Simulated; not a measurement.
# linear P chain: one bond drawn out

Wanted: the passage from contact to tunnelling in a linear P chain.

Calculated with an electronic-structure code; DFT RPBE, plane waves, PAW; relaxation of a chain's period, in the first sound run; inputs show where later runs differ.

### 1. Set-up

The cell holds 1 atom: 1 P. Cell: a = 7.500 Å, b = 7.500 Å, c = 1.990 Å, α = 90.0°, β = 90.0°, γ = 90.0°. Vacuum lies along a and b. The structure's axis is c.

### 2. The relaxed wire

Band widths follow the bond lengths, so the chain is relaxed first. The atoms and the third cell vector are free; the box across stays fixed as vacuum. Moments are seeded so that a magnetic state can form if it lies lower. A Fermi-Dirac smearing is set since the result may be a metal. The pressure printed is a third of the stress's trace over the whole box, vacuum included; only the stress along the axis is relaxed.

input.yaml reads:

```yaml
crystal:
  lattice:
    - [7.5, 0.0, 0.0]
    - [0.0, 7.5, 0.0]
    - [0.0, 0.0, 1.9902]
  atoms:
    - { symbol: P, position: [0.5, 0.5, 0.0], spin: 0.3 }
magnetization:
  spin_polarized: true
kpoints:
  mp_grid: { grid: [1, 1, 41] }
scf:
  occupations: { method: fermi_dirac, width: 0.05 }
hamiltonian:
  xc: rpbe
relax:
  cell: { fix: [a, b, alpha, beta, gamma] }
  max_steps: 60
```

The run is started by

```
> dft run input.yaml --threads 4 --pin off --max-ram 8192MiB --backend cpu --events-out ev --progress --plain --runs-dir out
```

Numbers of over 12 decimals in the logs are rounded to 6 here.

The program printed:

```text
Engine: dft, x86_64-unknown-linux-gnu
Pseudopotentials: kind: paw
Pseudopotential: P, paw, valence charge 5, recommended cutoff 420 eV (normal), P.paw
Functional definition: RPBE
  parameter kappa = 0.804
  parameter beta = 0.066725
  exchange = rpbe_x(kappa = kappa, mu = beta*pi^2/3)
  correlation = pbe_c(beta = beta)
Crystal: 1 atoms, lattice volume = 111.949 Å³
Basis set: ecut = 420 eV, 2199 PW (Γ), exchange–correlation on 108×108×30 points (8 copies of the dense FFT grid, shifted against one another)
Bands: 7, of which v1, the nominal top of the filled ones, is band 3 counted from 1 (2 counted from 0)
Symmetry: 16 space group operations
Space group: P4/mmm (ITA 123), of the structure as read, at distance tolerance 4.8e-5 Å
Magnetic group: BNS 123.339 (UNI 999), of the structure as read, at distance tolerance 4.8e-5 Å
k-points: 21 of 41
Non-local potential: P, projectors of the file, l = 0: 2, l = 1: 2, l = 2: 2
PAW form: soft (Blöchl's): semilocal exchange-correlation on the pseudo side does not see the compensation charge
PAW frozen core: P, regenerated for the run's functional, and the local potential with it (the file was generated under x = pbe(κ = 0.804, μ = 0.219515), c = pbe(β = 0.066725))
PAW one-centre angular grid: P, 110 points (default); XC on 64 Gauss nodes
Initial density: superposition of atomic densities (neutral atoms: chi_scale 0, normalization atom)
Starting moments: Σ|m| = 0.3 μB on 1 of 1 site
Initial wavefunctions: pseudopotential atomic-orbital guess
Functional: x = rpbe, c = pbe(β = 0.066725)
SCF iter   1: F=—  HF=-757.860665 eV  |F-HF|=—  |Δ(HF+E_count)|=         —  Δρ=8.03e-3 (↑5.54e-3 ↓8.03e-3)  dr2=2.50e-1  dr2_m=8.81e-3  M=0.071 μB ∫|m|=0.073 μB  β_m=0.30  ethr=3.10e-3  ⟨swp⟩=6.5  Hψ=3127  notcnv=0
preconditioner: auto → none  [insulator: Δε(μ)=0.214 eV  Ē_g=10.000 eV  σ=0.050 eV  W_gap=0.71  n_scr=8 (ndim 8)  ℏωp=6.9 eV  f_vac=0.594  D(μ)=0.54/eV (n_scr^D=4)  ε∞_Penn≈1.5]
SCF iter   2: F=—  HF=-757.790426 eV  |F-HF|=—  |Δ(HF+E_count)|=   7.02e-2  Δρ=5.00e-3 (↑3.49e-3 ↓5.00e-3)  dr2=7.87e-2  dr2_m=4.54e-3  M=0.070 μB ∫|m|=0.071 μB  β_m=0.30  ethr=3.10e-3  ⟨swp⟩=1.6  Hψ=690  notcnv=0  defer=3
SCF iter   3: F=—  HF=-757.764654 eV  |F-HF|=—  |Δ(HF+E_count)|=   2.58e-2  Δρ=2.18e-3 (↑2.18e-3 ↓1.54e-3)  dr2=4.02e-3  dr2_m=2.70e-3  M=0.066 μB ∫|m|=0.066 μB  β_m=0.30  ethr=1.57e-3  ⟨swp⟩=2.8  Hψ=596  notcnv=0  defer=11
SCF iter   4: F=—  HF=-757.766950 eV  |F-HF|=—  |Δ(HF+E_count)|=   2.30e-3  Δρ=1.71e-3 (↑9.17e-4 ↓1.71e-3)  dr2=4.39e-3  dr2_m=1.39e-3  M=0.061 μB ∫|m|=0.061 μB  β_m=0.30  ethr=8.04e-5  ⟨swp⟩=2.5  Hψ=621  notcnv=0  defer=11
SCF iter   5: F=—  HF=-757.766073 eV  |F-HF|=—  |Δ(HF+E_count)|=   8.76e-4  Δρ=9.33e-4 (↑9.33e-4 ↓9.22e-4)  dr2=1.65e-5  dr2_m=8.77e-4  M=0.055 μB ∫|m|=0.055 μB  β_m=0.30  ethr=8.04e-5  ⟨swp⟩=2.3  Hψ=529  notcnv=0  defer=11
SCF iter   6: F=—  HF=-757.766658 eV  |F-HF|=—  |Δ(HF+E_count)|=   5.85e-4  Δρ=7.41e-4 (↑7.26e-4 ↓7.41e-4)  dr2=2.47e-6  dr2_m=5.51e-4  M=0.049 μB ∫|m|=0.049 μB  β_m=0.30  ethr=3.30e-7  ⟨swp⟩=2.5  Hψ=447  notcnv=0  defer=10
SCF iter   7: F=—  HF=-757.767030 eV  |F-HF|=—  |Δ(HF+E_count)|=   3.72e-4  Δρ=5.95e-4 (↑5.95e-4 ↓5.93e-4)  dr2=2.99e-8  dr2_m=3.62e-4  M=0.044 μB ∫|m|=0.044 μB  β_m=0.30  ethr=4.94e-8  ⟨swp⟩=2.5  Hψ=423  notcnv=0  defer=10
Mixer restart at iter 7: flushing history
spin-set hold released at iteration 7 (site moments contracting): the magnetisation degrees of freedom join the quasi-Newton model from the next iteration; the mixer history was flushed
SCF iter   8: F=—  HF=-757.767277 eV  |F-HF|=—  |Δ(HF+E_count)|=   2.47e-4  Δρ=4.90e-4 (↑4.90e-4 ↓4.88e-4)  dr2=3.01e-8  dr2_m=2.45e-4  M=0.039 μB ∫|m|=0.039 μB  β_m=0.47  ethr=5.97e-10  ⟨swp⟩=3.7  Hψ=546  notcnv=0  defer=10
SCF iter   9: F=—  HF=-757.767790 eV  |F-HF|=—  |Δ(HF+E_count)|=   5.14e-4  Δρ=1.88e-4 (↑1.87e-4 ↓1.88e-4)  dr2=1.30e-8  dr2_m=3.62e-5  M=0.018 μB ∫|m|=0.018 μB  β_m=0.82  ethr=5.97e-10  ⟨swp⟩=4.1  Hψ=592  notcnv=0  defer=10
SCF iter  10: F=—  HF=-757.767903 eV  |F-HF|=—  |Δ(HF+E_count)|=   1.13e-4  Δρ=3.57e-5 (↑3.57e-5 ↓3.53e-5)  dr2=5.01e-9  dr2_m=1.29e-6  M=0.004 μB ∫|m|=0.004 μB  β_m=0.91  ethr=2.59e-10  ⟨swp⟩=4.6  Hψ=632  notcnv=0  defer=10
SCF iter  11: F=—  HF=-757.767908 eV  |F-HF|=—  |Δ(HF+E_count)|=   4.40e-6  Δρ=1.30e-5 (↑1.30e-5 ↓1.10e-5)  dr2=2.06e-8  dr2_m=1.47e-7  M=-0.001 μB ∫|m|=0.001 μB  β_m=0.80  ethr=1.00e-10  ⟨swp⟩=6.0  Hψ=930  notcnv=0
SCF iter  12: F=—  HF=-757.767908 eV  |F-HF|=—  |Δ(HF+E_count)|=   3.85e-7  Δρ=4.33e-6 (↑3.93e-6 ↓4.33e-6)  dr2=8.68e-10  dr2_m=1.74e-8  M=-0.000 μB ∫|m|=0.000 μB  β_m=0.73  ethr=1.00e-10  ⟨swp⟩=4.3  Hψ=754  notcnv=0
SCF iter  13: F=—  HF=-757.767908 eV  |F-HF|=—  |Δ(HF+E_count)|=   5.17e-8  Δρ=6.39e-7 (↑5.68e-7 ↓6.39e-7)  dr2=1.94e-11  dr2_m=3.70e-10  M=-0.000 μB ∫|m|=0.000 μB  β_m=0.86  ethr=1.74e-11  ⟨swp⟩=3.9  Hψ=707  notcnv=0
SCF iter  14: F=—  HF=-757.767908 eV  |F-HF|=—  |Δ(HF+E_count)|=   1.03e-9  Δρ=1.10e-7 (↑1.04e-7 ↓1.10e-7)  dr2=4.78e-13  dr2_m=1.17e-11  M=0.000 μB ∫|m|=0.000 μB  β_m=0.93  ethr=1.00e-12  ⟨swp⟩=3.2  Hψ=643  notcnv=0
SCF iter  15: F=-757.767908 eV  HF=-757.767908 eV  |F-HF|=9.09e-13  |Δ(HF+E_count)|=  3.73e-11  Δρ=2.29e-8 (↑1.94e-8 ↓2.29e-8)  dr2=8.99e-14  dr2_m=4.52e-13  M=0.000 μB ∫|m|=0.000 μB  ethr=1.00e-12  ⟨swp⟩=1.1  Hψ=426  notcnv=0
WARN: the starting moments were not kept: the SCF closed with an absolute magnetisation of 2.7e-6 μB, where they sum to 0.3 μB in size (1 site). That is at most 0.1 of that sum. Measured as dr2_m measures the in/out step, that magnetisation stands 1.8e-12 eV from none, at or under the dr2_threshold of 1.0e-7 eV: it is no larger than a step whose dr2_m would equal this threshold. The system may hold no moment; this SC [...]
SCF 1 converged in 15 iterations: F = -757.767908 eV  dr2 = 8.99e-14
  greatest PAW one-centre occupation: 0.819 electrons in one spin orbital (limit 2), on the P atom at site 0 (counted from 0), in its partial waves of l = 0
relax step   1: F+E_penalty+E_count = -757.76790802 eV  Δ(F+E_penalty+E_count) = +0.000e0 eV  max|allowed force component| = 0.000e0 eV/Å  Δτ_max = 0.0000 Å  P = +2.235 GPa  Ω = 111.949 Å³  fix = [a, b, alpha, beta, gamma]  reactions: a +0.087, b +0.087 GPa  (15 SCF iters, dr2 threshold 1.00e-7 eV, accepted)
Crystal: 1 atoms, lattice volume = 116.715 Å³
Basis set: ecut = 420 eV, 2287 PW (Γ), exchange–correlation on 108×108×30 points (8 copies of the dense FFT grid, shifted against one another)
Initial density: handed on by an earlier stage of this run
[...]
SCF iter   2: F=—  HF=-757.908454 eV  |F-HF|=—  |Δ(HF+E_count)|=   1.01e-3  Δρ=3.90e-4 (↑3.17e-4 ↓3.90e-4)  dr2=8.67e-4  dr2_m=2.92e-6  M=-0.001 μB ∫|m|=0.001 μB  β_m=0.47  ethr=6.13e-5  ⟨swp⟩=2.0  Hψ=367  notcnv=0
SCF iter   3: F=—  HF=-757.908099 eV  |F-HF|=—  |Δ(HF+E_count)|=   3.55e-4  Δρ=4.52e-5 (↑3.61e-5 ↓4.52e-5)  dr2=4.85e-6  dr2_m=4.11e-7  M=-0.000 μB ∫|m|=0.000 μB  β_m=0.61  ethr=1.73e-5  ⟨swp⟩=2.2  Hψ=396  notcnv=0
SCF iter   4: F=—  HF=-757.908099 eV  |F-HF|=—  |Δ(HF+E_count)|=   1.88e-7  Δρ=1.39e-5 (↑7.87e-6 ↓1.39e-5)  dr2=4.06e-7  dr2_m=4.55e-8  M=-0.000 μB ∫|m|=0.000 μB  β_m=0.69  ethr=9.69e-8  ⟨swp⟩=2.8  Hψ=442  notcnv=0
iter 5 did not close the SCF: its close was put off for a magnetic moment that had not settled (scf_convergence_deferred on its scf_iter line)
SCF iter   5: F=-757.908099 eV  HF=-757.908099 eV  |F-HF|=7.63e-9  |Δ(HF+E_count)|=   5.33e-8  Δρ=2.19e-6 (↑2.19e-6 ↓1.55e-6)  dr2=4.34e-9  dr2_m=2.86e-9  M=-0.000 μB ∫|m|=0.000 μB  β_m=0.82  ethr=2.00e-9  ⟨swp⟩=5.2  Hψ=831  notcnv=0
iter 6 did not close the SCF: its close was put off for a magnetic moment that had not settled (scf_convergence_deferred on its scf_iter line)
SCF iter   6: F=-757.908099 eV  HF=-757.908099 eV  |F-HF|=7.33e-11  |Δ(HF+E_count)|=   9.75e-9  Δρ=2.09e-7 (↑2.09e-7 ↓1.96e-7)  dr2=4.66e-11  dr2_m=3.59e-11  M=-0.000 μB ∫|m|=0.000 μB  β_m=0.90  ethr=8.68e-11  ⟨swp⟩=1.5  Hψ=869  notcnv=0
SCF iter   7: F=-757.908099 eV  HF=-757.908099 eV  |F-HF|=1.48e-12  |Δ(HF+E_count)|=  1.02e-10  Δρ=2.60e-8 (↑2.31e-8 ↓2.60e-8)  dr2=1.50e-13  dr2_m=6.20e-13  M=-0.000 μB ∫|m|=0.000 μB  ethr=1.00e-12  ⟨swp⟩=1.0  Hψ=826  notcnv=0
the starting moments were not kept: the SCF closed with an absolute magnetisation of 7.0e-7 μB, where they sum to 0.3 μB in size (1 site). That is at most 0.1 of that sum. Measured as dr2_m measures the in/out step, that magnetisation stands 7.8e-14 eV from none, at or under the dr2_threshold of 1.0e-7 eV: it is no larger than a step whose dr2_m would equal this threshold.
SCF 3 converged in 7 iterations: F = -757.908099 eV  dr2 = 1.50e-13
  greatest PAW one-centre occupation: 0.822 electrons in one spin orbital (limit 2), on the P atom at site 0 (counted from 0), in its partial waves of l = 0
relax step   3: F+E_penalty+E_count = -757.90809887 eV  Δ(F+E_penalty+E_count) = -1.078e-2 eV  max|allowed force component| = 0.000e0 eV/Å  Δτ_max = 0.0000 Å  P = +0.021 GPa  Ω = 118.696 Å³  energy of the carried Pulay correction = -1.216e-4 eV  fix = [a, b, alpha, beta, gamma]  reactions: a +0.090, b +0.090 GPa  (7 SCF iters, dr2 threshold 1.00e-7 eV, accepted)
[...]
relax step   4: F+E_penalty+E_count = -757.90814400 eV  Δ(F+E_penalty+E_count) = -4.513e-5 eV  max|allowed force component| = 0.000e0 eV/Å  Δτ_max = 0.0000 Å  P = +0.057 GPa  Ω = 118.584 Å³  energy of the carried Pulay correction = -1.197e-4 eV  fix = [a, b, alpha, beta, gamma]  reactions: a +0.089, b +0.089 GPa  (5 SCF iters, dr2 threshold 3.28e-8 eV, accepted)
Initial wavefunctions: pseudopotential atomic-orbital guess (no wavefunctions were taken with the density)
iter 1 solved again at ethr=6.99e-7 eV; its pass at ethr=3.10e-3 eV (dr2=3.49e-5 eV) is discarded
SCF iter   1: F=—  HF=-757.908536 eV  |F-HF|=—  |Δ(HF+E_count)|=         —  Δρ=2.13e-5 (↑2.13e-5 ↓2.13e-5)  dr2=2.03e-7  dr2_m=4.38e-12  M=0.000 μB ∫|m|=0.000 μB  β_m=0.30  ethr=6.99e-7  ⟨swp⟩=3.3  Hψ=3972  notcnv=0
preconditioner: auto → none  [insulator: Δε(μ)=0.419 eV  Ē_g=10.163 eV  σ=0.050 eV  W_gap=0.87  n_scr=8 (ndim 8)  ℏωp=7.1 eV  f_vac=0.626  D(μ)=0.44/eV (n_scr^D=0)  ε∞_Penn≈1.5]
SCF iter   2: F=—  HF=-757.908537 eV  |F-HF|=—  |Δ(HF+E_count)|=   8.36e-7  Δρ=1.50e-5 (↑1.50e-5 ↓1.50e-5)  dr2=1.01e-7  dr2_m=2.51e-12  M=0.000 μB ∫|m|=0.000 μB  β_m=0.65  ethr=4.06e-9  ⟨swp⟩=2.5  Hψ=415  notcnv=0
SCF iter   3: F=—  HF=-757.908538 eV  |F-HF|=—  |Δ(HF+E_count)|=   1.06e-6  Δρ=5.77e-7 (↑5.69e-7 ↓5.77e-7)  dr2=1.07e-9  dr2_m=8.77e-14  M=0.000 μB ∫|m|=0.000 μB  β_m=0.55  ethr=2.01e-9  ⟨swp⟩=2.0  Hψ=400  notcnv=0
SCF iter   4: F=—  HF=-757.908538 eV  |F-HF|=—  |Δ(HF+E_count)|=  4.48e-10  Δρ=2.93e-7 (↑2.88e-7 ↓2.93e-7)  dr2=2.62e-10  dr2_m=4.01e-14  M=0.000 μB ∫|m|=0.000 μB  β_m=0.78  ethr=2.15e-11  ⟨swp⟩=1.6  Hψ=322  notcnv=0
SCF iter   5: F=-757.908539 eV  HF=-757.908539 eV  |F-HF|=4.55e-13  |Δ(HF+E_count)|=   2.55e-7  Δρ=2.31e-8 (↑2.27e-8 ↓2.31e-8)  dr2=6.96e-13  dr2_m=2.92e-15  M=0.000 μB ∫|m|=0.000 μB  ethr=1.00e-12  ⟨swp⟩=5.1  Hψ=1256  notcnv=0
the starting moments were not kept: the SCF closed with an absolute magnetisation of 4.3e-8 μB, where they sum to 0.3 μB in size (1 site). That is at most 0.1 of that sum. Measured as dr2_m measures the in/out step, that magnetisation stands 3.7e-16 eV from none, at or under the dr2_threshold of 1.0e-11 eV: it is no larger than a step whose dr2_m would equal this threshold.
SCF 5 converged in 5 iterations: F = -757.908539 eV  dr2 = 6.96e-13
relax step   5: F+E_penalty+E_count = -757.90853854 eV  Δ(F+E_penalty+E_count) = -3.945e-4 eV  max|allowed force component| = 0.000e0 eV/Å  Δτ_max = 0.0000 Å  P = +0.064 GPa  Ω = 118.584 Å³  fix = [a, b, alpha, beta, gamma]  reactions: a +0.092, b +0.092 GPa  stress off target by 7.49e-3 GPa on what of the cell is left free  SCF on the basis re-selected at this cell (its energy is not comparable with the rows above)  (5 SCF iters)
basis re-selected at this cell: Δ(F+E_penalty+E_count) = -3.945e-4 eV, ΔP = +0.007 GPa vs the last step (what re-selecting the basis moved, of the pressure what is left beyond the Pulay correction that the steps carried, after the strain that the cell walked since its last selection, with what the two solves' SCF thresholds leave and, on support functions, any second-order correction that the steps lacked; it is no measure of the basis error at this ecutwfc). This SCF's stress stands 7.49e-3 GPa from its target on what of the cell is left free (relax.cell.stress_tol is 5.00e-2 GPa) and its largest allowed force component is 0.00e0 eV/Å (relax.f_tol is 1.00e-2 eV/Å): [rest of the remark cut]
SCF converged after 5 iterations
Magnetization: 0.0000 μB (2.5000 up, 2.5000 down)
Absolute magnetization: 0.0000 μB (∫|ρ↑−ρ↓|, with the PAW one-centre terms)
Spin contamination: 0.0000 ħ² per cell (⟨S²⟩ above its minimum at these occupations)
Per-site moments (μB) at R_I (Å): [(1.1448802541337025e-8, 0.869618)]
Free energy (F): -757.908539 eV
Harris-Foulkes:  -757.908539 eV  (|F-HF|=4.55e-13)
Internal energy: -757.904671 eV  (E = F + TS)
E sigma→0 (E₀):  -757.906605 eV
Entropy (-TS):   -0.003868 eV (-3.868 meV/atom)
Fermi energy:    -3.500855 eV
--- Per-component energies (eV) ---
  E_band       = -43.397070
  E_kinetic    = 67.668048
  E_local      = -320.541537  (includes V_loc(G=0)·N_el)
  E_nonlocal   = 33.409840
  E_hartree    = 120.694097
  E_xc         = -59.810061
  E_vxc        = -58.192454  (∫ρ·V_xc dr)
  E_paw        = -572.420282  (= ΣΔE_a)
  E_vpaw       = -7.129170  (= ΣTr[D̂ρ^β])
  E_aug_tail   = 0.000003  (compensation charges beyond the density's cutoff)
  E_ewald      = -26.874229
  E_core_change = -0.030550  (= ΣΔE_core)
  E_smearing   = -0.003868  (= −TS)
  E_closure    = 0.000000  (closes the sum)
  Σ components = -757.908539   (vs F -757.908539, Δ=0.00e0)
--- Forces (eV/Å), atoms counted from 1 ---
  atom   1  P      0.00000000    -0.00000000     0.00000000
  max |Σ_I F_I| component: 7.89e-31 eV/Å
--- Stress (GPa, compression-positive) ---
        0.092202       0.000000       0.000000
        0.000000       0.092202       0.000000
        0.000000       0.000000       0.007491
  P = ⅓ Tr σ = 0.0640 GPa (0.640 kbar)
--- Relaxed structure (4 steps of the walk, 4 accepted, 1 SCFs on fresh bases) ---
  F+E_penalty+E_count = -757.90853854 eV   max|allowed force component| = 0.000e0 eV/Å   (the final SCF, on the basis selected at the relaxed cell)
  cell:  # Å, volume = 118.5843 Å³
    - [7.5, 0.0, 0.0]
    - [0.0, 7.5, 0.0]
    - [0.0, 0.0, 2.108166]
  atoms:
    - { symbol: P, position: [0.5, 0.5, 0.0] }
```

It took 2.6 s on 4 threads of Intel Xeon Platinum 8488C (Sapphire Rapids), shared host; peak memory 0.41 GiB.

Relaxation path:

| step | energy less that of the first step (eV) | largest force component (eV/Å) | pressure (GPa) | volume (Å³) |
| --- | --- | --- | --- | --- |
| 1 | 0.0000 | 0.0000 | 2.24 | 111.95 |
| 2 | -0.1294 | 0.0000 | 0.70 | 116.72 |
| 3 | -0.1402 | 0.0000 | 0.02 | 118.70 |
| 4 | -0.1402 | 0.0000 | 0.06 | 118.58 |
| 5* | -0.1406 | 0.0000 | 0.06 | 118.58 |

Relaxation steps marked * repeat the geometry before them on a plane-wave basis chosen anew for their cell, so energy and pressure can jump there.

| cell as run | before | after | change |
| --- | --- | --- | --- |
| c (Å) | 1.990 | 2.108 | +5.9 % |

Final coordinates:

```xyz
1
Lattice="7.5000 0.0000 0.0000 0.0000 7.5000 0.0000 0.0000 0.0000 2.1082" Properties=species:S:1:pos:R:3
P     3.7500    3.7500    0.0000
```

This step gave:

```yaml
energy_at_zero_smearing: -757.9066 eV
cell_length_along_the_wire: 2.108 Å
```

The cell's length comes to 2.108 Å with no moment.

### 3. Bands of the perfect wire

This step: DFT RPBE, plane waves, PAW; channels and complex bands of a perfect chain.

At the relaxed period the Bloch states of the perfect chain are found at each energy: those that move forward count the open channels, and those that decay describe how a disturbance dies away inside the wire itself. An energy step of 0.035 eV is under the 0.039 eV that the program asks for its thermal average at 300 K.

input.yaml, the sections that differ from step 2:

```yaml
crystal:
  lattice:
    - [7.5, 0.0, 0.0]
    - [0.0, 7.5, 0.0]
    - [0.0, 0.0, 2.1081660331]
  atoms:
    - { symbol: P, position: [0.5, 0.5, 0.0] }
kpoints:
  mp_grid: { grid: [1, 1, 38] }
output:
  transmission:
    e_range: [-2, 2]
    de: 0.035
    kmesh: [1, 1]
    reduced_basis: true
    leads: [[0, 0]]
# scf, hamiltonian: as in step 2
# magnetization: removed
# relax: removed
```

The program printed:

```text
[...]
Crystal: 1 atoms, lattice volume = 118.584 Å³
Basis set: ecut = 420 eV, 2335 PW (Γ)
Bands: 7, of which v1, the nominal top of the filled ones, is band 3 counted from 1 (2 counted from 0)
Symmetry: 16 space group operations
[...]
k-points: 20 of 38
[...]
SCF iter   1: F=—  HF=-757.900402 eV  |F-HF|=—  |Δ(HF+E_count)|=         —  Δρ=1.26e-3  dr2=1.58e-3  ethr=1.77e-3  ⟨swp⟩=6.7  Hψ=1445  notcnv=0
[...]
SCF iter   6: F=-757.909431 eV  HF=-757.909431 eV  |F-HF|=5.72e-10  |Δ(HF+E_count)|=   2.22e-7  Δρ=6.00e-7  dr2=1.02e-9  ethr=1.79e-10  ⟨swp⟩=3.6  Hψ=769  notcnv=0
SCF 1 converged in 6 iterations: F = -757.909431 eV  dr2 = 1.02e-9
[...]
transmission: 3 of 18 steps passed
transmission: 6 of 18 steps passed
[...]
transmission: 18 of 18 steps passed
SCF converged after 6 iterations
Free energy (F): -757.909431 eV
[...]
Internal energy: -757.907968 eV  (E = F + TS)
E sigma→0 (E₀):  -757.908700 eV
Entropy (-TS):   -0.001463 eV (-1.463 meV/atom)
Fermi energy:    -3.438261 eV
[...]
--- Band table (eV; the first three rows and the last of 20) ---
[...]
--- Transmission ---
  basis      : 497 plane waves across, 3 finite elements along
  points     : 1, standing for a mesh of 1 x 1
  filling    : by the input's occupations and mesh, since the crystals that have channels conduct as metals do. If one of these is a semiconductor, that mesh has misplaced its level
  energies   : 115 from -2.000000 to 1.990000 eV about the Fermi level, 0.035000 eV apart; the leads are filled to 0.000000 eV, and channels, transmission and decay are at -0.005000 eV
  crystal 0  : P1, at the sites [0, 0], period 2.1082 Å: whole cells are its period
    offset         : up to 0.0000 Å between an atom of the period and one for which it stands
    filled         : 39.1 meV over the level at which it is neutral
    channels       : 3.000000e0 a spin
    conductance    : 4.1323e14 S/m² at 300 K; may be off by some 0.0 % by where its bands' edges are placed, 0.0 % from the distance to neutral
```

It took 4 s on 4 threads; peak memory 0.46 GiB.

Numbers from this step:

```yaml
energy_at_zero_smearing: -757.9087 eV
channels_at_the_energy_nearest_the_fermi_level_one_spin: 3
conductance_of_the_lead_as_this_run_defines_it: 3.000 G₀
band_gap: 0 eV
```

The open channels of the lead, one spin stays at 3 for energy from -2 to 1.99 eV.

The slowest values at each energy, most degenerate partners merged, listed up to 1.5 1/Å. The Im kz of the slowest decaying states by energy, zero at the Fermi level:

| energy (eV) | decay 1 (Å⁻¹) | decay 2 (Å⁻¹) | decay 3 (Å⁻¹) | decay 4 (Å⁻¹) |
| --- | --- | --- | --- | --- |
| -2.000 | 1.24 | 1.40 | 1.49 | - |
| -1.790 | 1.21 | 1.38 | 1.48 | - |
| -1.615 | 1.19 | 1.36 | 1.46 | - |
| -1.405 | 1.17 | 1.34 | 1.44 | 1.50 |
| -1.195 | 1.15 | 1.32 | 1.42 | 1.48 |
| -0.985 | 1.12 | 1.30 | 1.40 | 1.46 |
| -0.810 | 1.10 | 1.28 | 1.39 | 1.44 |
| -0.600 | 1.08 | 1.26 | 1.37 | 1.42 |
| -0.390 | 1.05 | 1.24 | 1.35 | 1.40 |
| -0.215 | 1.03 | 1.22 | 1.33 | 1.39 |
| -0.005 | 1.000 | 1.20 | 1.31 | 1.36 |
| 0.205 | 0.972 | 1.17 | 1.29 | 1.34 |
| 0.415 | 0.943 | 1.15 | 1.26 | 1.32 |
| 0.590 | 0.918 | 1.13 | 1.24 | 1.31 |
| 0.800 | 0.887 | 1.10 | 1.22 | 1.28 |
| 1.010 | 0.855 | 1.08 | 1.20 | 1.26 |
| 1.185 | 0.827 | 1.06 | 1.18 | 1.24 |
| 1.395 | 0.793 | 1.03 | 1.16 | 1.22 |
| 1.605 | 0.756 | 1.00 | 1.13 | 1.20 |
| 1.815 | 0.718 | 0.974 | 1.11 | 1.17 |

By hand: the program gives 4.1323 × 10^14 S/m² over the cell's cross-section of 56.25 Å² = 5.625 × 10^-19 m², so one cell conducts 2.324 × 10^-4 S. Divided by G0 = 2e²/h = 7.748 × 10^-5 S this is 3.00 G0, a resistance of 4.30 kΩ.

At the computed energy nearest the Fermi level there are 3 channels a spin, and the thermal average gives 3.00 G₀.

(Continued in part 2 of 4.)

[Logs are printed without paths, hosts, clocks, repeated set-up lines and the standing remarks that a program may print on its own settings, such as how far it seeks lower states.]

[Hosts, paths, dates, database ids (printed as entryN), source tags and the programs' standing remarks are cut or masked in the printed files.]
